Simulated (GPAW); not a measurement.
## K chain with one bond drawn out by 0.2 Å: current against bias, fitted and tested on a withheld row

System: K chain with one bond drawn out by 0.2 Å, 10 K in the cell. Cell as run: a = 9.000, b = 9.000, c = 41.200 Å, angles 90.0, 90.0, 90.0°, 10 atoms. From the study “Conductance along a series: a K chain with one bond drawn out”.

Method: GPAW LCAO, PAW setups; Landauer transmission from Green's functions with principal layers (ASE), zero bias; GPAW LCAO, PAW setups; Landauer transmission from Green's functions with principal layers (ASE), zero bias (GPAW 26.7.0). Settings shared by all rows: stretch 0.2 Å, DZP basis, PBE, grid spacing 0.2 Å, smearing width 0.1 eV, energies (-3, 3, 0.075) eV, broadening 0.0001 eV, 9 k-points along the leads, period 12.3 Å, temperature 500 K. The geometry was built from estimated bond lengths and not relaxed, so the numbers describe this model structure. The currents use the zero-bias T(E) throughout, which holds only while the bias is small against the distance to the nearest feature. Atomic orbitals end short of the vacuum, so tunnelling across a wide gap comes out too low.

Current through one cell, from the zero-bias transmission, 0.2. The runs together.

Computed values, one withheld:

```tsv
bias (V)	current (μA)
0.1	7.7
0.2	15.4
0.5	38.5
1	?
1.5	103.3
2	122.8
```

Q: What current should the row at bias = 1 V hold? Fit a suitable law to the other rows.

**Law.** With a transmission fixed at zero bias and a window split evenly, the current is odd in the bias: the first term is the conductance and the next ones follow the change of the transmission across the window. In symbols, I = c1 V + c3 V³ + c5 V⁵, with current in μA.

**Fit.** Least squares on 5 rows gives c1 = 77.798, c3 = -3.7981 and c5 = -0.075365.

```tsv
bias (V)	computed	fit	computed − fit
0.1	7.7	7.78	-0.08
0.2	15.4	15.53	-0.13
0.5	38.5	38.42	0.08
1.5	103.3	103.31	-0.01
2	122.8	122.80	0.00
```

In this fit the linear term is a conductance of 1 G₀ (G₀ = 77.48 μS).

**Prediction.** At bias = 1 V the law predicts 73.92 μA. The computed value is 76.5 μA, 2.58 above the prediction (3.5 % of it). The row lies between fitted rows, so this is an interpolation. The miss is 34 times the rms residual of the fit, 0.08.

So the prediction fails: the law follows the fitted rows but not this one.

Cost of the run (GPAW, transmission, PBE, LCAO, K, 10 atoms, k-mesh 1×1×2, basis dzp, transverse mesh 1×1): 2.1 min of wall time on 1 thread of Arm Neoverse N1, shared host.

[Logs are printed without paths, hosts, clocks, repeated set-up lines and the standing remarks that a program may print on its own settings, such as how far it seeks lower states.]

[Hosts, paths, dates, database ids (printed as entryN), source tags and the programs' standing remarks are cut or masked in the printed files.]
